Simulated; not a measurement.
## Thickness series of a ZrN/ZnO/HfB2 junction: the strained electrode, 6 atoms, electrode ZrN rock salt(111)

PBE DFT, plane waves, PAW files.

It takes space group R-3m (No. 166, trigonal). The conventional cell has a = 3.271 Å, b = 3.271 Å, c = 7.936 Å, α = 90.00°, β = 90.00°, γ = 120.00°. Zr has 6 N at 2.31 Å nearest. Nearest to N lie 6 Zr at 2.31 Å. Farther neighbours and most contacts between anions are not listed.

This run has no spin polarisation although its electron count is odd.

Relaxation path:

| step | energy less that of the first step (eV) | largest force component (eV/Å) | pressure (GPa) | volume (Å³) |
| --- | --- | --- | --- | --- |
| 1 | 0.0000 | 0.0000 | -2.57 | 73.54 |
| 2 | -0.0008 | 0.0000 | -1.18 | 73.12 |
| 3 | -0.0011 | 0.0000 | -1.92 | 73.34 |
| 4* | -0.0007 | 0.0000 | -1.93 | 73.34 |

Relaxation steps marked * repeat the geometry before them on a plane-wave basis chosen anew for their cell, so energy and pressure can jump there. Relaxation step 2 was tried and not accepted.

Forces are held to the 36 operations that the run works with; a distortion that breaks them can't arise in this run.

| conventional cell, symmetrised | before | after | change |
| --- | --- | --- | --- |
| a (Å) | 3.271 | 3.271 | +0.0 % |
| b (Å) | 3.271 | 3.271 | +0.0 % |
| c (Å) | 7.936 | 7.915 | -0.3 % |
| volume (Å³/atom) | 12.26 | 12.22 | -0.3 % |

The relaxed structure:

```xyz
6
Lattice="3.2710 0.0000 0.0000 -1.6355 2.8328 0.0000 0.0000 0.0000 7.9146" Properties=species:S:1:pos:R:3 pbc="T T T"
Zr    0.0000    0.0000    0.0000
N     0.0000    1.8885    1.3191
Zr    1.6355    0.9443    2.6382
N     0.0000    0.0000    3.9573
Zr    0.0000    1.8885    5.2764
N     1.6355    0.9443    6.5955
```

This step gave:

```
free energy  : -13713.9600 eV
Fermi energy : 17.41 eV
pressure     : -1.925 GPa
```

**Question.** Which input gives these results?

The system, level and task follow from the heading and the kind of results. Meshes, cutoffs and thresholds can't be read from the results; these are the ones that the run used.

Input file input.yaml:

```yaml
crystal:
  lattice:
    - [3.271, 0.0, 0.0]
    - [-1.6355, 2.8327690958, 0.0]
    - [0.0, 0.0, 7.9360406511]
  atoms:
    - { symbol: Zr, position: [0.0, 0.0, 0.0] }
    - { symbol: "N", position: [0.3333333333, 0.6666666667, 0.1666666667] }
    - { symbol: Zr, position: [0.6666666667, 0.3333333333, 0.3333333333] }
    - { symbol: "N", position: [0.0, 0.0, 0.5] }
    - { symbol: Zr, position: [0.3333333333, 0.6666666667, 0.6666666667] }
    - { symbol: "N", position: [0.6666666667, 0.3333333333, 0.8333333333] }
kpoints:
  mp_grid: { grid: [12, 12, 4] }
scf:
  occupations: { method: fermi_dirac, width: 0.1 }
  max_iter: 150
hamiltonian:
  xc: pbe
relax:
  f_tol: 0.01
  max_steps: 40
  cell: { fix: [a, b, angles] }
```

On the command line:

```console
$ dft run input.yaml --threads 4 --pin off --max-ram 10240MiB --backend cpu --events-out ev --progress --plain --runs-dir out
```

Wall times in the study that this comes from, which may hold more runs than are used here (PBE, cutoff 420 eV), all on 4 threads of Arm Neoverse V1, shared host:

| run | formula | atoms | k-mesh | wall time |
| --- | --- | --- | --- | --- |
| cell relaxation | ZrN | 6 | 12×12×4 | 8.6 s |
| cell relaxation | HfB2 | 3 | 12×12×9 | 3.9 s |
| relaxation of atoms | HfZrZn2B2NO2 | 18 | 8×8×1 | 1.7 min |
| SCF, transmission and DOS | Hf7Zr8Zn4B16N7O4 | 46 | 12×12×1 | 6.4 min |
| SCF and transmission | Hf7Zr8Zn2B16N7O2 | 42 | 12×12×1 | 5.4 min |
| SCF and transmission | Hf7Zr8Zn4B16N7O4 | 46 | 12×12×1 | 6.6 min |
| SCF and transmission | Hf7Zr8Zn6B16N7O6 | 50 | 12×12×1 | 7.8 min |
| SCF, transmission and DOS (altered settings) | Hf7Zr8Zn4B16N7O4 | 46 | 12×12×1 | 6 min |
| SCF and transmission (altered settings) | Hf7Zr8Zn2B16N7O2 | 42 | 12×12×1 | 5.5 min |

[Logs are printed without paths, hosts, clocks, repeated set-up lines and the standing remarks that a program may print on its own settings, such as how far it seeks lower states.]

[Hosts, paths, dates, database ids (printed as entryN), source tags and the programs' standing remarks are cut or masked in the printed files.]
